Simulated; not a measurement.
# CsBaSi (built on the sites of a database entry of BaLiSi): following an unstable mode

Aim: this structure of CsBaSi (built on the sites of a database entry of BaLiSi) is to be tested for unstable modes, and one is followed downhill.

Program: an electronic-structure code. Level of theory: DFT PBEsol, scalar-relativistic, plane waves, PAW. Results are calculated unless marked as measured.

The structure was built from a prototype and need not be the compound's stable phase.

### Step 1. Set-up

Symmetry: P-6m2, No. 187, hexagonal system. Conventional cell: a = 5.815 Å, b = 5.815 Å, c = 3.600 Å, α = 90.00°, β = 90.00°, γ = 120.00°. Ba has 2 Ba at 3.60 Å and 6 Si at 3.81 Å and 6 Cs at 3.81 Å nearest. Nearest to Cs lie 3 Si at 3.36 Å and 2 Cs at 3.60 Å and 6 Ba at 3.81 Å. Si has 3 Cs at 3.36 Å and 2 Si at 3.60 Å and 6 Ba at 3.81 Å nearest. Farther neighbours are not listed.

### Step 2. The dispersion

The cell comes from relaxations at this level that are not shown. Stability and thermal properties need the whole zone. Linear response on a 2×2×2 q mesh gives force constants as far as a supercell of that size would.

The input, input.yaml:

```yaml
crystal:
  lattice:
    - [5.8150227691, 0.0, 0.0]
    - [-2.9075113846, 5.0359574416, 0.0]
    - [0.0, 0.0, 3.5997333698]
  atoms:
    - { symbol: Ba, position: [0.6666666667, 0.3333333333, 0.0] }
    - { symbol: Cs, position: [0.0, 0.0, 0.5] }
    - { symbol: Si, position: [0.3333333333, 0.6666666667, 0.5] }
kpoints:
  mp_grid: { grid: [10, 10, 10] }
hamiltonian:
  xc: pbesol
scf:
  occupations: { method: methfessel_paxton, width: 0.15 }
output:
  eigenvalues: true
phonons:
  method: dfpt
  qmesh: [2, 2, 2]
  temperatures: { t_max: 1000, t_step: 50 }
  qpath:
    path:
      - [[0.0, 0.0, 0.0], [0.5, 0.0, 0.0], [0.33333333, 0.33333333, 0.0], [0.0, 0.0, 0.0], [0.0, 0.0, 0.5], [0.5, 0.0, 0.5], [0.33333333, 0.33333333, 0.5], [0.0, 0.0, 0.5]]
      - [[0.5, 0.0, 0.5], [0.5, 0.0, 0.0]]
      - [[0.33333333, 0.33333333, 0.5], [0.33333333, 0.33333333, 0.0]]
    npoints: 10
```

Started as:

```bash
> dft run input.yaml --threads 8 --pin off --max-ram 14336MiB --backend cpu --events-out ev --progress --plain --runs-dir out
```

Numbers of over 12 decimals in the logs are rounded to 6 here.

The log of the run:

```text
Engine: dft, aarch64-unknown-linux-gnu
Pseudopotentials: kind: paw
Pseudopotential: Ba, paw, valence charge 10, recommended cutoff 420 eV (normal), Ba.paw
Pseudopotential: Cs, paw, valence charge 9, recommended cutoff 420 eV (normal), Cs.paw
Pseudopotential: Si, paw, valence charge 4, recommended cutoff 420 eV (normal), Si.paw
Functional definition: PBEsol
  exchange = pbesol_x
  correlation = pbesol_c
Crystal: 3 atoms, lattice volume = 105.415 Å³
Basis set: ecut = 420 eV, 2077 PW (Γ), exchange–correlation on 80×80×50 points (8 copies of the dense FFT grid, shifted against one another)
Bands: 16, of which v1, the nominal top of the filled ones, is band 12 counted from 1 (11 counted from 0)
Symmetry: 12 space group operations
k-points: 84 of 1000 (time reversal used)
Non-local potential: Ba, projectors of the file, l = 0: 3, l = 1: 2, l = 2: 2, l = 3: 2
Non-local potential: Cs, projectors of the file, l = 0: 3, l = 1: 2, l = 2: 2, l = 3: 2
Non-local potential: Si, projectors of the file, l = 0: 2, l = 1: 2, l = 2: 2
PAW form: soft (Blöchl's): semilocal exchange-correlation on the pseudo side does not see the compensation charge
PAW frozen core: Ba, regenerated for the run's functional, and the local potential with it (the file was generated under x = pbe(κ = 0.804, μ = 0.219515), c = pbe(β = 0.066725))
PAW frozen core: Cs, regenerated for the run's functional, and the local potential with it (the file was generated under x = pbe(κ = 0.804, μ = 0.219515), c = pbe(β = 0.066725))
PAW frozen core: Si, regenerated for the run's functional, and the local potential with it (the file was generated under x = pbe(κ = 0.804, μ = 0.219515), c = pbe(β = 0.066725))
PAW one-centre angular grid: Ba, 194 points (default); XC on 64 Gauss nodes
PAW one-centre angular grid: Cs, 194 points (default); XC on 64 Gauss nodes
PAW one-centre angular grid: Si, 110 points (default); XC on 64 Gauss nodes
Initial density: superposition of atomic densities (neutral atoms: chi_scale 0, normalization atom), corrected by the library's trained network
Initial wavefunctions: pseudopotential atomic-orbital guess
Functional: x = pbesol(κ = 0.804, μ = 0.123457), c = pbesol(β = 0.046)
SCF iter   1: F=—  HF=-12068.969860 eV  |F-HF|=—  |Δ(HF+E_count)|=         —  Δρ=4.22e-3  dr2=7.02e-2  ethr=1.77e-3  ⟨swp⟩=8.9  Hψ=8361  notcnv=0
preconditioner: auto → none  [metal: Δε(μ)=0.047 eV  Ē_g=10.109 eV  σ=0.150 eV  W_gap=0.26  n_scr=8 (ndim 8)  ℏωp=15.8 eV  f_vac=0.000  D(μ)=1.43/eV (n_scr^D=6)  sad-step TF]
SCF iter   2: F=—  HF=-12068.959129 eV  |F-HF|=—  |Δ(HF+E_count)|=   1.07e-2  S|Δr|=    0.00e0  Δρ=2.28e-3  dr2=1.87e-2  ethr=3.05e-4  ⟨swp⟩=1.0  Hψ=2016  notcnv=0
SCF iter   3: F=—  HF=-12068.955209 eV  |F-HF|=—  |Δ(HF+E_count)|=   3.92e-3  S|Δr|=    0.00e0  Δρ=4.55e-4  dr2=6.62e-4  ethr=8.14e-5  ⟨swp⟩=2.0  Hψ=1637  notcnv=0
SCF iter   4: F=—  HF=-12068.955047 eV  |F-HF|=—  |Δ(HF+E_count)|=   1.62e-4  S|Δr|=    0.00e0  Δρ=1.96e-4  dr2=1.34e-4  ethr=2.88e-6  ⟨swp⟩=2.0  Hψ=2263  notcnv=0
SCF iter   5: F=—  HF=-12068.955014 eV  |F-HF|=—  |Δ(HF+E_count)|=   3.25e-5  S|Δr|=    0.00e0  Δρ=5.70e-5  dr2=7.15e-6  ethr=5.84e-7  ⟨swp⟩=2.1  Hψ=1652  notcnv=0
SCF iter   6: F=—  HF=-12068.955013 eV  |F-HF|=—  |Δ(HF+E_count)|=   1.56e-6  S|Δr|=    0.00e0  Δρ=9.22e-6  dr2=1.23e-7  ethr=3.11e-8  ⟨swp⟩=2.8  Hψ=2112  notcnv=0
SCF iter   7: F=—  HF=-12068.955013 eV  |F-HF|=—  |Δ(HF+E_count)|=   4.84e-7  S|Δr|=    0.00e0  Δρ=1.73e-6  dr2=3.80e-9  ethr=5.33e-10  ⟨swp⟩=2.2  Hψ=2212  notcnv=0
SCF iter   8: F=—  HF=-12068.955013 eV  |F-HF|=—  |Δ(HF+E_count)|=  9.86e-10  S|Δr|=    0.00e0  Δρ=2.78e-7  dr2=2.71e-10  ethr=1.65e-11  ⟨swp⟩=2.7  Hψ=2346  notcnv=0
SCF iter   9: F=-12068.955013 eV  HF=-12068.955013 eV  |F-HF|=1.82e-12  |Δ(HF+E_count)|=  4.55e-11  S|Δr|=    0.00e0  Δρ=4.32e-8  dr2=4.41e-12  ethr=1.00e-12  ⟨swp⟩=5.1  Hψ=7198  notcnv=0
SCF 1 converged in 9 iterations: F = -12068.955013 eV  dr2 = 4.41e-12
  greatest PAW one-centre occupation: 0.956 electrons in one spin orbital (limit 2), on the Ba atom at site 0 (counted from 0), in its partial waves of l = 0
phonons: the bands overlap, so this run is a metal and interpolates without the dipole-dipole term. If the crystal is really an insulator or semiconductor, its LO-TO splitting is missing
NSCF: frozen V_eff on 84 k-points
NSCF: frozen V_eff on 186 k-points
DFPT response loops at q = (0, 0, 0) (fractional): preconditioner auto → Kerker (q_TF=auto, 2.117 Å⁻¹) (partly filled bands, converged f_vac=0.000); β = 1.00, the filter's whole step (`scf.mixing.beta` (0.50) is not read by the response loops under this deck's `scf.mixing.preconditioner`; to damp them name `kerker` or `kerker_dos`, under which they read `scf.mixing.beta`, and type it under 1.00, their step now; both keys bind the ground state too); Broyden in place of MSR1
NSCF: frozen V_eff on 372 k-points
DFPT response loops at q = (0, 0, -0.5) (fractional): mixed as the last ones told, above
NSCF: frozen V_eff on 372 k-points
DFPT response loops at q = (0, -0.5, 0) (fractional): mixed as the last ones told, above
NSCF: frozen V_eff on 372 k-points
DFPT response loops at q = (0, -0.5, -0.5) (fractional): mixed as the last ones told, above
SCF converged after 9 iterations
Stability not checked: this state was not tested for a lower state beside it, because cold or Methfessel-Paxton smearing, or corrected tetrahedra, fill the levels in a way that the test cannot read (fill_not_monotonic; see scf.lower_state_search)
Free energy (F): -12068.955013 eV
Harris-Foulkes:  -12068.955013 eV  (|F-HF|=1.82e-12)
Internal energy: -12068.958425 eV  (E = F + TS)
E sigma→0 (E₀):  -12068.955866 eV
Entropy (-TS):   0.003412 eV (1.137 meV/atom)
Fermi energy:    8.293729 eV
Step filling:    the computed levels leave a gap of 0.0215 eV = 0.1 smearing widths at the electron count; against every level under it full and every level over it empty, smearing changes F+E_penalty+E_count by +1.277 meV and its σ→0 estimate by +0.424 meV
--- Per-component energies (eV) ---
  E_band       = -74.708895
  E_kinetic    = 350.410193
  E_local      = -501.502735  (includes V_loc(G=0)·N_el)
  E_nonlocal   = 115.700800
  E_hartree    = 164.919474
  E_xc         = -394.057924
  E_vxc        = -308.552733  (∫ρ·V_xc dr)
  E_paw        = -10622.426032  (= ΣΔE_a)
  E_vpaw       = -60.603390  (= ΣTr[D̂ρ^β])
  E_aug_tail   = 0.000004  (compensation charges beyond the density's cutoff)
  E_ewald      = -1182.329359
  E_core_change = 0.327154  (= ΣΔE_core)
  E_smearing   = 0.003412  (= −TS)
  E_closure    = 0.000000  (closes the sum)
  Σ components = -12068.955013   (vs F -12068.955013, Δ=0.00e0)
--- Band table (eV; the first three rows and the last of 84) ---
  k-point 0: bands = [... 8 lower, 1.2178, 7.0341, 7.0341, 7.8401, 8.9109, 11.2188, 11.2188, 11.3187]
  k-point 1: bands = [... 8 lower, 1.3237, 7.0355, 7.0355, 8.2150, 9.1950, 10.7860, 10.8910, 10.8910]
  k-point 2: bands = [... 8 lower, 1.6082, 7.0268, 7.0268, 8.5894, 9.5955, 10.1305, 10.1305, 10.8001]
  k-point 83: bands = [... 8 lower, 2.9300, 6.2670, 6.9039, 8.3383, 9.1411, 9.5559, 10.0661, 11.2680]
--- Phonons (Γ-DFPT): 6 representative perturbations + reference (Σ response iterations 18) ---
  ASR residual: 1.254e-5 → 0.000e0 eV/Å²; symmetrization residual: 1.307e-6 eV/Å²
  ASR residual per site (eV/Å²): 8.04e-6 1.25e-5 9.85e-6
  Γ frequencies (cm⁻¹): -77.58 0.00 0.00 0.00 55.21 79.03 79.03 177.06 177.06
--- Phonons (arbitrary-q DFPT): 4 irreducible q on the 2×2×2 mesh ---
  q = [0.0000, 0.0000, 0.0000] (star 1, of the zone-centre solve; hermiticity 7.20e-7, symmetrization 6.76e-11): -77.58 -0.00 -0.00 0.00 55.21 79.03 79.03 177.06 177.06
  q = [0.0000, 0.0000, -0.5000] (star 1, 6 solved perturbations in 810 linear systems a pass and spin channel, the states on 186 of 1000 k-point pairs; hermiticity 1.45e-6, symmetrization 7.74e-10): -180.65 9.30 9.30 57.19 57.19 78.92 79.38 177.16 177.16
  q = [0.0000, -0.5000, 0.0000] (star 3, 9 solved perturbations on 186 of 1000 k-point pairs; hermiticity 2.81e-6, symmetrization 1.14e-6): -68.88 -23.18 22.31 36.21 50.87 68.25 82.15 176.35 185.92
  q = [0.0000, -0.5000, -0.5000] (star 3, 9 solved perturbations on 186 of 1000 k-point pairs; hermiticity 8.40e-7, symmetrization 2.12e-7): -187.11 -4.42 42.84 51.50 58.62 82.87 85.29 175.40 177.57
  sum rule: each row above includes the acoustic sum rule's correction from the zone centre's row sums; it moved no ω² by more than (0.31 cm⁻¹)²
  mesh force constants: q→R imaginary residual 3.46e-17; ASR residual 1.254e-5 → 0.000e0 eV/Å²; symmetrization residual 1.776e-15 eV/Å²
  interpolated dispersion: 93 rows × 9 modes
  density of states and harmonic sums: on the 12×12×18 q-mesh, interpolated from the force constants of a 2×2×2 supercell (no non-analytic term)
  largest difference from the sums on the solved wave vectors: F 1.55e-1 eV, S 1.97e-4 and C_V 4.21e-5 eV/K
  zero-point energy: 0.040010 eV/cell   skipped modes (ω ≤ 0): 312, of them read as no rigid motion or as one in doubt: 309 (1.641e0 modes/cell left out, lowest -187.90 cm⁻¹)   left out of the sums: 1.82e-1 of the cell's modes: C_V's classical limit lies that fraction below 3 k_B per atom; for a crystal, a wire or a layer, F and S can be off by more, and a phonons.interpolated_qmesh denser along its periods is the remedy for the sampling
```

Run time: 1.8 min. Hardware: 8 threads of Arm Neoverse V2, shared host; peak memory 1.3 GiB; 14 min of CPU time.

This step gave:

| Item | Value |
| --- | --- |
| volume per atom | 35.14 Å³ |
| gap on the k-mesh | 0 eV |
| sum-rule residual before enforcement | 1.25e-5 eV/Å² |
| lowest frequency on the path | -187.9 cm⁻¹ |
| point group | -6m2 |
| highest frequency on the path or at a solved wavevector | 186.3 cm⁻¹ |
| highest optical mode at the zone centre (no LO-TO term) | 177.1 cm⁻¹ |
| lowest optical zone-centre mode | -77.58 cm⁻¹ |
| lowest mode on the q mesh (acoustic modes at Γ apart) | -187.1 cm⁻¹ |

Frequencies (cm⁻¹) solved at each irreducible wavevector; negative means imaginary. Frequencies by wavevector, by row:

```
q in reciprocal lattice units  star  mode 1  mode 2  mode 3  mode 4  mode 5  mode 6  mode 7  mode 8  mode 9
                        0 0 0     1   -77.6       0       0       0    55.2      79      79   177.1   177.1
                     0 0 -0.5     1  -180.7     9.3     9.3    57.2    57.2    78.9    79.4   177.2   177.2
                     0 -0.5 0     3   -68.9   -23.2    22.3    36.2    50.9    68.2    82.2   176.3   185.9
                  0 -0.5 -0.5     3  -187.1    -4.4    42.8    51.5    58.6    82.9    85.3   175.4   177.6
```

Interpolated from a 2×2×2 q mesh, rough between the solved points. Phonon branches along the path, in cm⁻¹:

```
    point  branch 1  branch 2  branch 3  branch 4  branch 5  branch 6  branch 7  branch 8  branch 9
        Γ       -78         0         0         0        55        79        79       177       177
  halfway       -74        -4         7        38        45        76        80       177       181
        M       -69       -23        22        36        51        68        82       176       186
  halfway       -66       -32        30        36        51        61        90       175       186
        K       -61       -41        37        39        48        57        94       173       186
  halfway       -73        -6         9        42        43        72        84       176       183
        Γ       -78         0         0         0        55        79        79       177       177
  halfway      -133         4         4        49        61        69        69       177       177
        A      -181         9         9        57        57        79        79       177       177
  halfway      -184         6        42        50        54        81        83       176       177
        L      -187        -4        43        52        59        83        85       175       178
  halfway      -188       -18        43        50        66        83        84       170       182
        H      -188       -23        43        49        74        82        83       167       184
  halfway      -185       -11        49        50        53        82        83       174       179
        A      -181         9         9        57        57        79        79       177       177
jump to L      -187        -4        43        52        59        83        85       175       178
  halfway      -139        15        37        56        60        61        77       177       181
        M       -69       -23        22        36        51        68        82       176       186
jump to H      -188       -23        43        49        74        82        83       167       184
  halfway      -140        28        38        42        61        65        86       170       185
        K       -61       -41        37        39        48        57        94       173       186
```

The phonon branches as a text plot (rows in cm⁻¹):

```
    179 |********************************************************
    163 |                               ****             ****
    147 |
    132 |
    116 |
    101 |        **                                            **
     85 |********  ********     *******************************
     69 |  *****    ***    *****        ****       * ********
     54 |*** ******** ******** ****************************  ****
     38 |  ***********             * *******  *  ****  **********
     23 | *  ****   * **   *      *            *    *****   **
      7 |****        ****************         *** **  *    *
     -9 |****       *****            ***    **   *            *
    -24 |    ****                       ****           ****    *
    -40 |        ***                                            *
    -55 |        **
    -71 |********  ******                               *       *
    -87 |                **                            *       *
   -102 |                  *                          *       *
   -118 |                                            *       *
   -133 |                   *                       *
   -149 |                    *                              *
   -165 |                     *                    *       *
   -180 |                      ********************      **
         Γ    M   K     Γ       A     L   H    A|L     M|H      K
```

Symmetry leaves 4 wavevectors to solve. The lowest mode among them, the acoustic zeros apart, lies at q = (0, -0.5, -0.5) and is imaginary, 187.1i cm⁻¹, so the energy falls along it.

### Step 3. The mode frozen in, largest atomic shift 0 Å

The mode followed lies at q = (0, -0.5, -0.5) with frequency 187.1i cm⁻¹, the softest among the wavevectors solved. At small amplitude the distorted cell has space group no. 44 by a symmetry search on the positions. The undistorted cell that holds it gives the zero of energy on the same k mesh.

System of this step: CsBaSi (built on the sites of a database entry of BaLiSi). The structure is hexagonal, space group P-6m2 (No. 187). The conventional cell has a = 5.815 Å, b = 5.815 Å, c = 3.600 Å, α = 90.00°, β = 90.00°, γ = 120.00°. Nearest to Ba lie 2 Ba at 3.60 Å and 6 Si at 3.81 Å and 6 Cs at 3.81 Å. Nearest to Cs lie 3 Si at 3.36 Å and 2 Cs at 3.60 Å and 6 Ba at 3.81 Å. Si has 3 Cs at 3.36 Å and 2 Si at 3.60 Å and 6 Ba at 3.81 Å nearest. Farther neighbours are not listed.

The input, input.yaml:

```yaml
crystal:
  lattice:
    - [-5.8150227691, 0.0, 0.0]
    - [-2.9075113845, -5.0359574417, -3.5997333698]
    - [-2.9075113845, -5.0359574417, 3.5997333698]
  atoms:
    - { symbol: Ba, position: [0.6666666667, 0.3333333333, 0.3333333333] }
    - { symbol: Ba, position: [0.6666666667, 0.8333333333, 0.8333333333] }
    - { symbol: Cs, position: [0.0, 0.75, 0.25] }
    - { symbol: Cs, position: [0.0, 0.25, 0.75] }
    - { symbol: Si, position: [0.3333333333, 0.9166666667, 0.4166666667] }
    - { symbol: Si, position: [0.3333333333, 0.4166666667, 0.9166666667] }
kpoints:
  mp_grid: { grid: [6, 6, 6] }
hamiltonian:
  xc: pbesol
scf:
  occupations: { method: methfessel_paxton, width: 0.15 }
output:
  forces: true
  stress: true
  eigenvalues: true
```

The log of the run:

```text
[...]
Crystal: 6 atoms, lattice volume = 210.831 Å³
Basis set: ecut = 420 eV, 4137 PW (Γ), exchange–correlation on 80×96×96 points (8 copies of the dense FFT grid, shifted against one another)
Bands: 29, of which v1, the nominal top of the filled ones, is band 23 counted from 1 (22 counted from 0)
Symmetry: 8 space group operations
[...]
k-points: 46 of 216 (time reversal used)
[...]
k-point 0: bands = [... 19 lower, 7.0479, 7.0492, 7.7684, 7.7958, 7.9205, 8.9024, 9.3411, 9.3633, ... 2 higher]
  k-point 1: bands = [... 19 lower, 6.9155, 7.0776, 7.8021, 7.8408, 8.1255, 9.2611, 9.3418, 9.4544, ... 2 higher]
  k-point 2: bands = [... 19 lower, 6.9549, 7.1722, 7.6096, 7.6265, 8.7166, 9.4668, 9.4791, 9.4808, ... 2 higher]
  k-point 45: bands = [... 19 lower, 6.9015, 7.7035, 7.7802, 7.9553, 8.7381, 9.3454, 9.4584, 9.5700, ... 2 higher]
[key lines of the parts left out:]
SCF converged after 6 iterations
Free energy (F): -24137.909999 eV
Fermi energy:    8.179531 eV
P = ⅓ Tr σ = -0.1783 GPa (-1.783 kbar)
```

It took 3.4 s on 8 threads; peak memory 0.72 GiB.

This step gave:

```yaml
pressure: -0.1783 GPa
energy_from_the_undistorted_cell: 0 meV/atom
```

The run ends at a pressure of -0.18 GPa, with forces up to 0.0051 eV/Å.

### Step 4. The mode frozen in, largest atomic shift 0.6 Å

The atoms are moved along the unstable eigenvector, the largest shift by 0.6 Å, with the cell fixed.

input.yaml, the sections that differ from step 3:

```yaml
crystal:
  lattice:
    - [-5.8150227691, 0.0, 0.0]
    - [-2.9075113845, -5.0359574417, -3.5997333698]
    - [-2.9075113845, -5.0359574417, 3.5997333698]
  atoms:
    - { symbol: Ba, position: [0.6661280412, 0.3338719588, 0.3338719588] }
    - { symbol: Ba, position: [0.6672052922, 0.8327947078, 0.8327947078] }
    - { symbol: Cs, position: [0.0, 0.7501718933, 0.2498281067] }
    - { symbol: Cs, position: [0.0, 0.2498281067, 0.7501718933] }
    - { symbol: Si, position: [0.3333333333, 0.8333271609, 0.5000061725] }
    - { symbol: Si, position: [0.3333333333, 0.5000061725, 0.8333271609] }
# kpoints, hamiltonian, scf, output: as in step 3
```

The log of the run:

```text
[...]
Crystal: 6 atoms, lattice volume = 210.831 Å³
Basis set: ecut = 420 eV, 4137 PW (Γ), exchange–correlation on 80×96×96 points (8 copies of the dense FFT grid, shifted against one another)
Bands: 29, of which v1, the nominal top of the filled ones, is band 23 counted from 1 (22 counted from 0)
Symmetry: 4 space group operations
[...]
k-points: 46 of 216 (time reversal used)
[...]
k-point 0: bands = [... 19 lower, 6.6204, 6.6347, 8.0506, 8.1355, 8.2529, 8.9717, 9.2193, 9.3441, ... 2 higher]
  k-point 1: bands = [... 19 lower, 6.5978, 6.6530, 8.1303, 8.1819, 8.3568, 9.1766, 9.3363, 9.4890, ... 2 higher]
  k-point 2: bands = [... 19 lower, 6.6908, 6.8053, 7.9839, 8.0177, 8.8553, 9.4055, 9.4529, 9.7543, ... 2 higher]
  k-point 45: bands = [... 19 lower, 6.6457, 7.1483, 8.2208, 8.3267, 8.9217, 9.3263, 9.4699, 9.8338, ... 2 higher]
[key lines of the parts left out:]
SCF converged after 8 iterations
Free energy (F): -24138.638408 eV
Fermi energy:    8.405262 eV
P = ⅓ Tr σ = 0.3531 GPa (3.531 kbar)
```

It took 3.3 s on 8 threads; peak memory 0.72 GiB.

This step gave:

```
pressure                         : 0.3531 GPa
energy from the undistorted cell : -121.4 meV/atom
```

The energy, extrapolated to zero smearing, is -121.39 meV/atom against the undistorted cell.

The run ends at a pressure of 0.35 GPa, with forces up to 0.092 eV/Å.

(Part 1 of 3 ends here.)

[Logs are printed without paths, hosts, clocks, repeated set-up lines and the standing remarks that a program may print on its own settings, such as how far it seeks lower states.]

[Hosts, paths, dates, database ids (printed as entryN), source tags and the programs' standing remarks are cut or masked in the printed files.]
